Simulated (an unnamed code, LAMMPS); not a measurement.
**A faulty run on amorphous carbon (96 atoms)**

Program: the unnamed code. The cell: 96 C.

File input.yaml:

```yaml
crystal:
  lattice:
    - [8.9253, 0.0, 0.0]
    - [0.0, 8.9253, 0.0]
    - [0.0, 0.0, 8.9253]
  atoms:
    - { symbol: C, position: [0.87398, 0.3101, 0.10376] }
    - { symbol: C, position: [0.7579, 0.4926, 0.34466] }
    - { symbol: C, position: [0.64953, 0.62249, 0.77169] }
    - { symbol: C, position: [0.59474, 0.59645, 0.06643] }
    - { symbol: C, position: [0.4484, 0.24132, 0.28208] }
    - { symbol: C, position: [0.11631, 0.32117, 0.80967] }
    - { symbol: C, position: [0.28972, 0.25558, 0.06824] }
    - { symbol: C, position: [0.16343, 0.1666, 0.13288] }
    - { symbol: C, position: [0.51676, 0.87422, 0.74664] }
    - { symbol: C, position: [0.1322, 0.66146, 0.47508] }
    - { symbol: C, position: [0.72161, 0.20127, 0.3446] }
    - { symbol: C, position: [0.3419, 0.06165, 0.86079] }
    - { symbol: C, position: [0.16038, 0.79747, 0.57755] }
    - { symbol: C, position: [0.94814, 0.65769, 0.7618] }
    - { symbol: C, position: [0.65683, 0.84846, 0.39678] }
    - { symbol: C, position: [0.5701, 0.94537, 0.99034] }
    - { symbol: C, position: [0.46241, 0.45442, 0.85332] }
    - { symbol: C, position: [0.81267, 0.78203, 0.01649] }
    [... 72 atom lines left out ...]
    - { symbol: C, position: [0.90375, 0.77294, 0.66175] }
    - { symbol: C, position: [0.03014, 0.05209, 0.5583] }
    - { symbol: C, position: [0.08386, 0.21298, 0.53302] }
    - { symbol: C, position: [0.27934, 0.77888, 0.11148] }
    - { symbol: C, position: [0.53065, 0.39819, 0.57234] }
    - { symbol: C, position: [0.62565, 0.98109, 0.50974] }
kpoints:
  mp_grid: { grid: [2, 2, 2] }
hamiltonian:
  xc: pbe
scf:
  max_iter: 50
output:
  forces: true
```

Launch:

```console
dft run input.yaml --threads 4 --pin off --max-ram 8192MiB --backend cpu --events-out ev --progress --plain --runs-dir out
```

What it wrote:

```text
Error: YAML parse error: `scf.occupations.method` is required: fixed only where the cell keeps a band gap throughout the run, explicit beside scf.occupations.values (under evaluate: without them), else a smearing such as fermi_dirac (scf.occupations.width is optional; its entry in the input reference gives the default)
```

Wall time 0.02 s (4 threads of Arm Neoverse V2, shared host); peak memory 0.026 GiB.

Q: Name the fault and the fix.

No occupation method: scf.occupations.method removed and scf.occupations.width removed.

The fix is to set scf.occupations.method back to "fermi_dirac" and set scf.occupations.width back to 0.025.

The program refused it before any cycle.

[Logs are printed without paths, hosts, clocks, repeated set-up lines and the standing remarks that a program may print on its own settings, such as how far it seeks lower states.]

[Hosts, paths, dates, database ids (printed as entryN), source tags and the programs' standing remarks are cut or masked in the printed files.]
